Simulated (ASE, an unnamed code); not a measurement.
# Localised basis functions on antifluorite-type Na2S, size series (96 atoms), part 2 of 2

Aim: test how closely localised support functions follow the reference on antifluorite-type Na2S, size series (96 atoms), and at what cost. A setting counts as converged where the r.m.s. difference of forces stays under 1 % of the r.m.s. force.

unnamed code; Kohn-Sham DFT, PBE, PAW (set soft_2), plane waves.

The cell: 32 S and 64 Na. Sampling is at Γ alone, for a cell whose shortest periodic width is 13 Å.

So far. Step 3 (Support functions low): Forces differ from the reference by 0.40 meV/Å r.m.s., 0.37 % of their size, within a tolerance of 1 %; the energy by -0.70 meV/atom. It took 70 s and 10 cycles; the reference's time can't be set against it, since the two runs asked for unlike analyses. Step 4 (Support functions medium): Forces differ from the reference by 0.40 meV/Å r.m.s., 0.37 % of their size, within a tolerance of 1 %; the energy by -0.70 meV/atom.

## 6. Support functions medium, radius 3.76 Å

Level of this step: Kohn-Sham DFT, PBE, PAW (set soft_2), localised support functions (medium) (unnamed code).

The radius confines each support function; a larger one gives more freedom and more work per atom.

input.yaml reads:

```yaml
crystal:
  lattice:
    - [13.08, 0.0, 0.0]
    - [0.0, 13.08, 0.0]
    - [0.0, 0.0, 13.08]
  atoms:
    [... the 96 atom lines of step 2 ...]
kpoints:
  mp_grid: { grid: [1, 1, 1] }
hamiltonian:
  xc: pbe
scf:
  occupations: { method: fixed }
  eigensolver: { kind: { support_functions: { accuracy: medium, radius: 3.76 } } }
  max_iter: 150
output:
  forces: true
  eigenvalues: true
```

Run with:

```console
$ dft run input.yaml --threads 4 --pin off --max-ram 8192MiB --backend cpu --events-out ev --progress --plain --runs-dir out
```

Numbers of over 12 decimals in the logs are rounded to 6 here.

Output:

```text
Warning: scf.eigensolver.kind.support_functions: disabling space-group detection — the functions' gradient is summed over unrotated k-points, so no spatial operation reduces the k-mesh or symmetrises the density; time reversal is kept, so that k and −k are solved as one point where they differ and the mesh holds both, and exact exchange and, on two spinor components, a DFT+U term hold to it where the run has them: [...]
settings of this run that can trade accuracy for cost: scf.eigensolver.kind.support_functions [...]
Engine: dft, x86_64-unknown-linux-gnu
Pseudopotentials: kind: paw
Pseudopotential: S, paw, valence charge 6, recommended cutoff 420 eV (normal), S.paw
Pseudopotential: Na, paw, valence charge 9, recommended cutoff 420 eV (normal), Na.paw
[... 5 lines on functional and potentials left out ...]
Error: SCF: the radius of support functions is under 4.06 Å, the least for these sites at the functions' level (scf.eigensolver.kind.support_functions.accuracy). Use scf.eigensolver.kind: auto, or type scf.eigensolver.kind.support_functions.radius at least as long, [...]
```

Elapsed: 0.96 s, on 4 threads of Intel Xeon 6975P-C (Granite Rapids), shared host; peak memory 0.34 GiB.

The program refuses radii under 4.06 Å for these atoms at this level.

## 7. With accuracy = "high"

Changed here: accuracy = "high".

This step: Kohn-Sham DFT, PBE, PAW (set soft_2), plane waves (unnamed code).

input.yaml, the sections that differ from step 6:

```yaml
scf:
  occupations: { method: fixed }
output:
  forces: true
  stress: true
  populations: intrinsic
  dos:
    method: { smearing: { sigma: 0.15 } }
    de: 0.1
    projected: { site_lists: { Na: [Na], S: [S] } }
  eigenvalues: true
accuracy: high
# crystal, kpoints, hamiltonian: as in step 6
```

Output:

```text
[...]
Crystal: 96 atoms, lattice volume = 2237.810 Å³
Basis set: ecut = 420 eV, 43723 PW (Γ), exchange–correlation on 200×200×200 points (8 copies of the dense FFT grid, shifted against one another)
Bands: 480, of which v1, the nominal top of the filled ones, is band 384 counted from 1 (383 counted from 0)
Symmetry: 1 space group operations
[...]
k-points: 1
[...]
SCF iter   1: F=—  HF=-124100.023985 eV  |F-HF|=—  |Δ(HF+E_count)|=         —  Δρ=6.98e-4  dr2=2.52e-2  ethr=1.77e-3  ⟨swp⟩=4.0  Hψ=1404  notcnv=0  defer=92
[...]
SCF iter   8: F=—  HF=-124099.978508 eV  |F-HF|=—  |Δ(HF+E_count)|=   8.66e-8  Δρ=3.05e-7  dr2=3.05e-9  ethr=5.04e-12  ⟨swp⟩=2.0  Hψ=516  notcnv=0
SCF iter   9: F=-124099.978508 eV  HF=-124099.978508 eV  |F-HF|=1.46e-10  |Δ(HF+E_count)|=   1.57e-9  Δρ=7.49e-8  dr2=1.38e-10  ethr=1.00e-12  ⟨swp⟩=4.0  Hψ=1248  notcnv=0
SCF 1 converged in 9 iterations: F = -124099.978508 eV  dr2 = 1.38e-10
[...]
SCF converged after 9 iterations
Free energy (F): -124099.978508 eV
[...]
Internal energy: -124099.978508 eV  (E = F + TS)
E sigma→0 (E₀):  -124099.978508 eV
Fermi energy:    2.072058 eV
[...]
Σ components = -124099.978508   (vs F -124099.978508, Δ=0.00e0)
--- Forces (eV/Å), atoms counted from 1 ---
  atom   1  S     -0.14134210    -0.12379917     0.12907829
  atom   2  Na     0.15044705    -0.02277949     0.07190558
  atom   3  Na     0.07814212     0.04763048     0.03258014
  atom   4  S     -0.09589130    -0.20540024     0.05109055
[...]
atom  96  Na     0.05254973     0.13976542    -0.12249024
  max |Σ_I F_I| component: 4.74e-7 eV/Å
--- Stress (GPa, compression-positive) ---
        0.435648      -0.033663       0.014317
       -0.033663       0.436946      -0.008503
        0.014317      -0.008503       0.440703
  P = ⅓ Tr σ = 0.4378 GPa (4.378 kbar)
--- Band table (eV) ---
[...]
--- intrinsic populations: 96 sites ---
  site symbol       q [e]
     0      S      7.2612
     1     Na      8.3714
     2     Na      8.3689
[...]
95     Na      8.3692
  spilling = 0.000000 (of n_electrons = 768.000000)
```

It took 24 s on 4 threads; peak memory 3.1 GiB.

Forces differ from the reference by 0.002 meV/Å r.m.s., 0.0017 % of their size.

Runs without a result: support functions medium, radius 3.41 Å (error); support functions medium, radius 3.76 Å (error).

## 8. The ladder side by side

Differences are against the plane-wave reference (Kohn-Sham DFT, PBE, PAW (set soft_2), plane waves), whose r.m.s. force component is 0.110 eV/Å. Energies are set beside the reference only for runs with its functional, potentials and electron count. Times are for 4 threads of Intel Xeon 6975P-C (Granite Rapids), shared host. The reference's time includes the DOS, the stress and grids, which some other runs skip.

```csv
run,"Δ force, r.m.s. (meV/Å)",share of r.m.s. force (%),Δ energy (meV/atom),Δ pressure (GPa),Δ gap (eV),cycles,time,host memory (GiB)
reference,-,-,-,-,-,7,19 s,3.0
support functions low,0.403,0.368,-0.698,-,0,10,70 s,4.1
support functions medium,0.403,0.368,-0.698,-,0,10,69 s,4.1
accuracy = "high",0.002,0.0017,0,0,0,9,24 s,3.1
```

## 9. What the reference run shows

The comparisons rest on this run, so its electronic structure is set out here.

Length of the force by element:

```csv
element,coordination,atoms,mean length of the force (eV/Å),spread,least,most
Na,all,64,0.147,0.059,0.031,0.385
S,all,32,0.225,0.083,0.073,0.412
```

Intrinsic-atomic-orbital charges by element:

```
element  coordination  atoms  mean charge (e)  spread  least   most
     Na           all     64            0.630   0.001  0.627  0.632
      S           all     32            -1.26  0.0016  -1.26  -1.26
```

Density of states as counts of states in windows of 1 eV (from the Fermi level), total and the larger projections:

```
from (eV)  to (eV)  total    S p  Na s   S s
      -10       -9   46.5    0.0   4.1  42.2
       -9       -2    0.0    0.0   0.0   0.0
       -2       -1   58.1   45.0  11.8   0.7
       -1        0  125.9  118.4   4.8   0.3
        0        1    7.9    7.8   0.0   0.0
        1        2    0.0    0.0   0.0   0.0
        2        3    2.0    0.0   1.4   0.6
        3        4    9.6    0.8   2.1   0.5
        4        5   29.3    2.3  12.0   2.1
```

With fixed occupations the program's Fermi level is the highest filled level; weight inside the gap is the broadening of levels at its edges.

Between -26 and -10 eV lie 401 more states.

The stored curve holds about 640 of the 768 electrons; the rest, give or take the few that broadening carries across the Fermi level, lie in deeper levels below its range.

The levels nearest the highest filled one (over half full), pooled over k-points and spins:

```
level less the highest filled one (eV)  occupation
                                -0.104           2
                               -0.0931           2
                               -0.0908           2
                               -0.0107           2
                               -0.0089           2
                                     0           2
                                  2.45           0
                                  3.77           0
                                  3.81           0
                                  3.83           0
                                  3.99           0
                                  4.01           0
```

Electrostatic potential energy in the ac plane at fractional y = 0.120, with atoms of Na within 0.2 Å of it. With pseudopotentials it is smooth inside the atoms' cores, unlike the true potential.

Ten even steps from '0' (-63 eV) to '9' (7 eV), each cell a mean:
```
9999999999999999999999999999999999999
9998778999998778999999878999999867899
9985015899996104899997203799998301699
9986236999997325899998424899998524799
9999889999999889999999889999999989999
9999999999999999999999999999999999999
9999999999999999999999999999999999999
9998778999998778999999778999999878999
9984016899996104899997202799997302799
9986237999997326899998424899998413799
9999889999999889999999989999999888999
9999999999999999999999999999999999999
9999999999999999999999999999999999999
9998778999998778999999778999999867899
9984016999996104899997203799998301699
9986237999997315899998425899998524799
9999899999999889999999989999999989999
9999999999999999999999999999999999999
9999999999999999999999999999999999999
9998778999998778999998768999999867899
9984016899996104899997103799998301699
9986237999997325899998425899998524799
9999889999999889999999989999999989999
9999999999999999999999999999999999999
```
Columns run along a (13.1 Å; values clipped at the 3rd and 97th percentile), rows up along c (13.1 Å). Atoms in or near the plane, at fractional coordinates: Na at (0.12, 0.12), Na at (0.38, 0.13), Na at (0.38, 0.37), Na at (0.12, 0.38), Na at (0.12, 0.62), Na at (0.38, 0.63), Na at (0.38, 0.87), Na at (0.13, 0.88), Na at (0.62, 0.13), Na at (0.88, 0.13), Na at (0.88, 0.38), Na at (0.63, 0.37), Na at (0.63, 0.63), Na at (0.87, 0.62) and more.

Valence density in the ac plane at fractional y = 0.120, with atoms of Na within 0.2 Å of it. It is the smooth field of the valence electrons, not physical close to the nuclei.

Ten steps, logarithmic in the rise over the least value, from '0' (0 e/Å³) to '9' (16 e/Å³), each cell a mean:
```
0000000000000000000000000000000000000
0002542000001452000001343100000354200
0026996100015997200004898300003799510
0015885100014886200003787300002687400
0000110000000111000000111000000011000
0000000000000000000000000000000000000
0000000000000000000000000000000000000
0002431000001442000001353100000232000
0027996100015997200004898400003898400
0016885100004786100003787300003797300
0001220000000121000000121000000132000
0000000000000000000000000000000000000
0000000000000000000000000000000000000
0003542000001442000001353100001354200
0027995100015997200004898300003799510
0016874000004886200003787200002687400
0000110000000111000000111000000011000
0000000000000000000000000000000000000
0000000000000000000000000000000000000
0002431000001442000001453100000354100
0027996100015997200005898300003799510
0016885100004886200003786200002687400
0001220000000121000000111000000011000
0000000000000000000000000000000000000
```
Columns run along a (13.1 Å), rows up along c (13.1 Å). Atoms in or near the plane, at fractional coordinates: Na at (0.12, 0.12), Na at (0.38, 0.13), Na at (0.38, 0.37), Na at (0.12, 0.38), Na at (0.12, 0.62), Na at (0.38, 0.63), Na at (0.38, 0.87), Na at (0.13, 0.88), Na at (0.62, 0.13), Na at (0.88, 0.13), Na at (0.88, 0.38), Na at (0.63, 0.37), Na at (0.63, 0.63), Na at (0.87, 0.62) and more.

Mean intrinsic-atomic-orbital charges: Na +0.63, S -1.26 e. The largest share in the top eV of filled states is S p (96 % of the projected weight), and in the lowest eV of empty states Na s (71 % of the projected weight).

## 10. Structure statistics

Bonds and neighbours are counted at the geometry of the runs.

Density 1.85 g/cm³, 23.31 Å³ an atom.

Pair distribution functions g(r), in bins of 0.1 Å:

| r (Å) | total | Na-Na | Na-S | S-S |
| --- | --- | --- | --- | --- |
| 2.65 | 0.00 | 0.00 | 0.00 | 0.00 |
| 2.75 | 2.77 | 0.00 | 6.24 | 0.00 |
| 2.85 | 9.04 | 0.00 | 20.30 | 0.00 |
| 2.95 | 0.54 | 0.00 | 1.22 | 0.00 |
| 3.05 | 0.00 | 0.00 | 0.00 | 0.00 |
| 3.15 | 0.46 | 1.04 | 0.00 | 0.00 |
| 3.25 | 4.71 | 10.60 | 0.00 | 0.00 |
| 3.35 | 1.77 | 3.99 | 0.00 | 0.00 |
| 3.45 | 0.00 | 0.00 | 0.00 | 0.00 |
| 3.55 | 0.00 | 0.00 | 0.00 | 0.00 |
| 3.65 | 0.00 | 0.00 | 0.00 | 0.00 |
| 3.75 | 0.00 | 0.00 | 0.00 | 0.00 |
| 3.85 | 0.00 | 0.00 | 0.00 | 0.00 |
| 3.95 | 0.00 | 0.00 | 0.00 | 0.00 |
| 4.05 | 0.00 | 0.00 | 0.00 | 0.00 |
| 4.15 | 0.00 | 0.00 | 0.00 | 0.00 |
| 4.25 | 0.00 | 0.00 | 0.00 | 0.00 |
| 4.35 | 0.00 | 0.00 | 0.00 | 0.00 |
| 4.45 | 0.04 | 0.04 | 0.00 | 0.17 |
| 4.55 | 3.00 | 4.17 | 0.00 | 10.30 |
| 4.65 | 7.04 | 10.90 | 0.00 | 20.00 |
| 4.75 | 0.33 | 0.54 | 0.00 | 0.78 |
| 4.85 | 0.00 | 0.00 | 0.00 | 0.00 |
| 4.95 | 0.00 | 0.00 | 0.00 | 0.00 |
| 5.05 | 0.00 | 0.00 | 0.00 | 0.00 |
| 5.15 | 0.00 | 0.00 | 0.00 | 0.00 |
| 5.25 | 0.00 | 0.00 | 0.00 | 0.00 |
| 5.35 | 3.02 | 0.00 | 6.79 | 0.00 |
| 5.45 | 6.73 | 0.00 | 15.10 | 0.00 |
| 5.55 | 0.59 | 0.56 | 0.77 | 0.00 |
| 5.65 | 2.34 | 5.27 | 0.00 | 0.00 |
| 5.75 | 0.49 | 1.11 | 0.00 | 0.00 |
| 5.85 | 0.00 | 0.00 | 0.00 | 0.00 |
| 5.95 | 0.00 | 0.00 | 0.00 | 0.00 |
| 6.05 | 0.00 | 0.00 | 0.00 | 0.00 |
| 6.15 | 0.00 | 0.00 | 0.00 | 0.00 |
| 6.25 | 0.00 | 0.00 | 0.00 | 0.00 |
| 6.35 | 0.00 | 0.00 | 0.00 | 0.00 |
| 6.45 | 0.41 | 0.60 | 0.00 | 1.25 |
| 6.55 | 2.00 | 3.04 | 0.00 | 5.84 |
| 6.65 | 0.19 | 0.26 | 0.00 | 0.71 |
| 6.75 | 0.00 | 0.00 | 0.00 | 0.00 |
| 6.85 | 0.00 | 0.00 | 0.00 | 0.00 |
| 6.95 | 0.01 | 0.00 | 0.02 | 0.00 |

Bonds by pair of elements; cutoffs follow the first minimum of g(r), held within bounds set by covalent radii, and pairs that aren't listed don't count as bonded:

```csv
pair A-B,cutoff (Å),bonds,mean length (Å),spread (Å),shortest (Å),B about A,A about B
Na-S,3.33,256,2.83,0.042,2.72,4,8
```

How many atoms have how many bonded neighbours:

```csv
element,mean,4,8
Na,4,64,0
S,8,0,32
```

First main peaks of g(r), for some of the pairs, lie near 3.27 Å (Na-Na), 2.83 Å (Na-S) and 4.62 Å (S-S). Counting bonds as in the table, all Na atoms have 4 and all S atoms have 8 bonded neighbours.

The surroundings of Na27, picked at random, nearest first, numbered as they follow in the input and with coordinates relative to it.

```csv
atom,x,y,z,distance (Å),bonds,intrinsic-atomic-orbital charge (e),Fx,Fy,Fz (eV/Å)
Na27,0.00,0.00,0.00,0.00,4,0.63,-0.016,-0.010,0.045
S7,-1.58,1.63,-1.60,2.77,8,-1.26,-0.337,0.071,-0.058
S76,1.62,-1.60,-1.60,2.79,8,-1.26,0.088,-0.176,0.005
S46,-1.67,-1.63,1.60,2.83,8,-1.26,0.075,0.011,0.283
S61,1.66,1.66,1.64,2.86,8,-1.26,-0.091,0.046,0.172
Na8,0.03,3.24,0.00,3.24,4,0.63,-0.063,0.060,0.038
Na77,3.25,0.01,0.08,3.25,4,0.63,0.052,-0.049,-0.144
Na35,0.01,0.03,-3.27,3.27,4,0.63,-0.085,-0.077,0.129
Na32,-0.04,-3.28,0.04,3.28,4,0.63,0.108,0.009,-0.075
Na29,-3.32,-0.06,0.04,3.32,4,0.63,0.098,0.215,-0.098
Na47,-0.03,0.02,3.32,3.32,4,0.63,0.097,-0.059,-0.125
```

The column of bonds counts only the pairs Na-S within 3.33 Å; other neighbours, such as metal atoms beside each other in a compound, aren't counted, and periodic images can show an atom twice.

## 11. What came out

```json
{"free energy per atom": "-1292.7081 eV/atom", "density": "1.853 g/cm³", "pressure": "0.4377 GPa", "r.m.s. force component": "0.1096 eV/Å", "gap (highest filled to lowest empty level)": "2.451 eV", "wall time of the 4 DFT runs": "3 min"}
```

In words: Against plane waves at 420 eV, the forces differ by 0.40 meV/Å (0.37 %) with support functions medium. At 96 atoms the fastest of the runs at a preset level, support functions medium, takes roughly 3.5 times the time of plane waves (whose run also made extra analyses, so the like-for-like ratio is larger), in 10 SCF cycles against 7. Differences between support functions and plane waves include what basis error the plane-wave run still has.

Between filled and empty levels lie 2.45 eV at Γ alone; the mesh holds the band edges only if they fold onto it, so the gap at this level can be narrower or closed, while semilocal functionals tend to narrow gaps against experiment. Counting bonds as in the table, all Na atoms have 4 and all S atoms have 8 bonded neighbours.

**Limits.** The geometry was built by rule, was displaced at random and isn't relaxed at this level: its force components are 0.11 eV/Å r.m.s.

[Logs are printed without paths, hosts, clocks, repeated set-up lines and the standing remarks that a program may print on its own settings, such as how far it seeks lower states.]

[Hosts, paths, dates, database ids (printed as entryN), source tags and the programs' standing remarks are cut or masked in the printed files.]
